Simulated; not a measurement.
# K on Al(110): change of the work function

How does K on the longbridge site change the work function of Al(110) as the layer fills?

Calculated with an electronic-structure code; plane-wave DFT, PBE-D3(BJ), built-in PAW, in the first sound run; inputs show where later runs differ.

Most raw output is cut from this account.

### Step 1. The starting structure

The cell holds 5 atoms: 5 Al. Cell: a = 4.050 Å, b = 2.864 Å, c = 23.728 Å, α = 90.0°, β = 90.0°, γ = 90.0°. Vacuum lies along c.

### Step 2. The clean slab

The bare slab comes first, as the zero from which every change is counted. The two lowest layers are held at bulk places and the upper ones relax. The dipole correction removes the false field that a one-sided slab makes across the periodic vacuum, so each face gets a flat vacuum level of its own.

Contents of input.yaml:

```yaml
crystal:
  lattice:
    - [4.05, 0.0, 0.0]
    - [0.0, 2.8637824638, 0.0]
    - [0.0, 0.0, 23.7275649276]
  atoms:
    - { symbol: Al, position: [0.0, 0.0, 0.3793056737] }
    - { symbol: Al, position: [0.5, 0.5, 0.4396528368] }
    - { symbol: Al, position: [0.0, 0.0, 0.5] }
    - { symbol: Al, position: [0.5, 0.5, 0.5603471632] }
    - { symbol: Al, position: [0.0, 0.0, 0.6206943263] }
kpoints:
  mp_grid: { grid: [8, 10, 1] }
hamiltonian:
  xc: pbe
  dispersion: d3bj
scf:
  occupations: { method: fermi_dirac, width: 0.1 }
  convergence: { dr2_threshold: 1.0e-08 }
efield:
  axis: 3
  dipole_correction: true
  ramp_position: 0.97
  ramp_width: 0.06
relax:
  f_tol: 0.02
  max_steps: 60
  constraints: [{ sites: [0, 1] }]
output:
  write_potential: true
  write_density: true
  volumetric_format: npy
```

The run is started by

```sh
$ dft run input.yaml --threads 4 --pin off --max-ram 6144MiB --backend cpu --events-out ev --progress --plain --runs-dir out
```

It took 6 s on 4 threads of Arm Neoverse V2, shared host; peak memory 0.56 GiB.

Step by step:

```
step  energy less that of the first step (eV)  largest force component (eV/Å)
   1                                   0.0000                          0.3062
   2                                  -0.0213                          0.0823
   3                                  -0.0228                          0.0071
```

Forces are held to the 4 operations that the run works with; a distortion that breaks them can't arise in this run.

The atoms that moved most (Å):

```
atom     dx     dy      dz  length
 Al5  0.000  0.000  -0.155   0.155
 Al3  0.000  0.000  -0.058   0.058
 Al4  0.000  0.000  -0.034   0.034
```

Final coordinates:

```cif
data_structure
_symmetry_space_group_name_H-M 'P 1'
_symmetry_Int_Tables_number 1
_cell_length_a 4.0500
_cell_length_b 2.8638
_cell_length_c 23.7276
_cell_angle_alpha 90.000
_cell_angle_beta 90.000
_cell_angle_gamma 90.000
_cell_volume 275.20
loop_
_atom_site_label
_atom_site_type_symbol
_atom_site_fract_x
_atom_site_fract_y
_atom_site_fract_z
_atom_site_occupancy
Al1 Al 0.00000 0.00000 0.37931 1
Al2 Al 0.50000 0.50000 0.43965 1
Al3 Al 0.00000 0.00000 0.49758 1
Al4 Al 0.50000 0.50000 0.55892 1
Al5 Al 0.00000 0.00000 0.61415 1
```

Numbers from this step:

| Quantity | Value |
| --- | --- |
| energy at zero smearing | -2687.2312 eV |
| work function, upper face | 4.002 eV |
| dipole along the normal | -2.63e-4 e·Å |

Running mean over 1.432 Å of the planar mean; the ramp of the sawtooth is left out. Electron's electrostatic potential energy less the Fermi level against z:

```
z (Å)  electron's electrostatic potential energy less the Fermi level (eV)
  3.0                                                                 4.00
  3.5                                                                 4.00
  4.0                                                                 4.00
  4.5                                                                 4.00
  5.0                                                                 4.00
  5.5                                                                 3.99
  6.0                                                                 3.96
  6.5                                                                 3.88
  7.0                                                                 3.59
  7.5                                                                 2.69
  8.0                                                                0.669
  8.5                                                                -1.67
  9.0                                                                -3.65
  9.5                                                                -4.48
 10.0                                                                -4.69
 10.5                                                                -4.86
 11.0                                                                -4.95
 11.5                                                                -4.94
 12.0                                                                -4.76
 12.5                                                                -4.68
 13.0                                                                -4.80
 13.5                                                                -5.09
 14.0                                                                -5.02
 14.5                                                                -4.25
 15.0                                                                -2.12
 15.5                                                                0.306
 16.0                                                                 2.47
 16.5                                                                 3.52
 17.0                                                                 3.85
 17.5                                                                 3.96
 18.0                                                                 3.99
 18.5                                                                 4.00
 19.0                                                                 4.00
 19.5                                                                 4.00
 20.0                                                                 4.00
 20.5                                                                 4.00
```

The relaxation took 3 steps and lowered the energy by 0.023 eV; the largest force on the free atoms ends at 0.0071 eV/Å.

The work function of the upper face is 4.00 eV.

### Step 3. Adsorbate added, k-mesh 3×4×1, coverage 0.111 ML

System of this step: KAl45 (K/Al(110)). The cell holds 46 atoms: 45 Al and 1 K. Its edges and angles: a = 12.150 Å, b = 8.591 Å, c = 26.306 Å, α = 90.0°, β = 90.0°, γ = 90.0°. Vacuum lies along c.

The clean slab as it ended is repeated in the plane and the adsorbate is set on one face; the cell's size fixes the coverage, and the k-mesh shrinks with it to keep the sampling density about even. Adsorbate and upper layers relax, since the dipole depends on the height.

Contents of input.yaml:

```yaml
crystal:
  lattice:
    - [12.15, 0.0, 0.0]
    - [0.0, 8.5913473914, 0.0]
    - [0.0, 0.0, 26.3060130685]
  atoms:
    - { symbol: Al, position: [0.0, 0.0, 0.3421271014] }
    - { symbol: Al, position: [0.1666666667, 0.1666666667, 0.3965591899] }
    - { symbol: Al, position: [0.0, 0.0, 0.4488041857] }
    - { symbol: Al, position: [0.1666666667, 0.1666666667, 0.5041325307] }
    - { symbol: Al, position: [0.0, 0.0, 0.5539546427] }
    - { symbol: Al, position: [0.0, 0.3333333333, 0.3421271014] }
    - { symbol: Al, position: [0.1666666667, 0.5, 0.3965591899] }
    - { symbol: Al, position: [0.0, 0.3333333333, 0.4488041857] }
[... 34 atom lines left out ...]
    - { symbol: Al, position: [0.6666666667, 0.6666666667, 0.4488041857] }
    - { symbol: Al, position: [0.8333333333, 0.8333333333, 0.5041325307] }
    - { symbol: Al, position: [0.6666666667, 0.6666666667, 0.5539546427] }
    - { symbol: K, position: [0.1666666667, 0.0, 0.6578728986] }
kpoints:
  mp_grid: { grid: [3, 4, 1] }
hamiltonian:
  xc: pbe
  dispersion: d3bj
scf:
  occupations: { method: fermi_dirac, width: 0.1 }
  convergence: { dr2_threshold: 1.0e-08 }
efield:
  axis: 3
  dipole_correction: true
  ramp_position: 0.97
  ramp_width: 0.06
relax:
  f_tol: 0.02
  max_steps: 60
  constraints:
    - { sites: [0, 1, 5, 6, 10, 11, 15, 16, 20, 21, 25, 26, 30, 31, 35, 36, 40, 41] }
output:
  bader: true
  write_potential: true
  write_density: true
  volumetric_format: npy
```

The job ended after 5.7 min (4 threads; peak memory 5 GiB; 23 min of CPU time).

Step by step:

```
step  energy less that of the first step (eV)  largest force component (eV/Å)
   1                                   0.0000                          0.2773
   2                                  -0.0612                          0.2442
   3                                  -0.0893                          0.0506
   4                                  -0.0909                          0.0207
   5                                  -0.0920                          0.0019
```

The run keeps the 4 symmetry operations that it works with, so distortions that break them were not tested.

The atoms that moved most (Å):

```
atom      dx      dy      dz  length
 K46   0.000   0.000  -0.377   0.377
 Al5  -0.105   0.000  -0.103   0.147
Al20   0.105   0.000  -0.103   0.147
Al34  -0.018   0.023  -0.047   0.056
Al44  -0.018  -0.023  -0.047   0.056
Al19   0.018   0.023  -0.047   0.056
Al29   0.018  -0.023  -0.047   0.056
Al35   0.000   0.000  -0.040   0.040
```

This step gave:

```yaml
energy_at_zero_smearing: -25724.0722 eV
work_function_upper_face: 2.617 eV
work_function_lower_face: 3.987 eV
dipole_along_the_normal: 0.7902 e·Å
step_between_the_vacuum_levels: -1.370 eV
```

Running mean over 1.432 Å of the planar mean; the ramp of the sawtooth is left out. The electron's electrostatic potential energy less the Fermi level by z:

```
z (Å)  electron's electrostatic potential energy less the Fermi level (eV)
  3.5                                                                 3.99
  4.0                                                                 3.99
  4.5                                                                 3.99
  5.0                                                                 3.98
  5.5                                                                 3.98
  6.0                                                                 3.95
  6.5                                                                 3.87
  7.0                                                                 3.59
  7.5                                                                 2.70
  8.0                                                                0.690
  8.5                                                                -1.62
  9.0                                                                -3.58
  9.5                                                                -4.41
 10.0                                                                -4.64
 10.5                                                                -4.85
 11.0                                                                -4.94
 11.5                                                                -4.93
 12.0                                                                -4.74
 12.5                                                                -4.66
 13.0                                                                -4.81
 13.5                                                                -5.08
 14.0                                                                -4.97
 14.5                                                                -4.10
 15.0                                                                -1.95
 15.5                                                                0.268
 16.0                                                                 1.87
 16.5                                                                 2.21
 17.0                                                                 2.11
 17.5                                                                 2.21
 18.0                                                                 2.44
 18.5                                                                 2.58
 19.0                                                                 2.61
 19.5                                                                 2.61
 20.0                                                                 2.62
 20.5                                                                 2.62
 21.0                                                                 2.62
 21.5                                                                 2.62
 22.0                                                                 2.62
 22.5                                                                 2.62
 23.0                                                                 2.62
```

The relaxation took 5 steps and lowered the energy by 0.092 eV; the largest force on the free atoms ends at 0.0019 eV/Å.

The covered face has 2.62 eV, -1.39 eV against the clean one; the bare back face has moved by -0.01 eV, a measure of how thin the slab is.

(Continued in part 2 of 3.)

[Logs are printed without paths, hosts, clocks, repeated set-up lines and the standing remarks that a program may print on its own settings, such as how far it seeks lower states.]

[Hosts, paths, dates, database ids (printed as entryN), source tags and the programs' standing remarks are cut or masked in the printed files.]

[Maps of the electrostatic potential energy from the program leave out the sawtooth potential of an applied field or a dipole correction, so their vacuum need not be flat; planar profiles and work functions include it.]
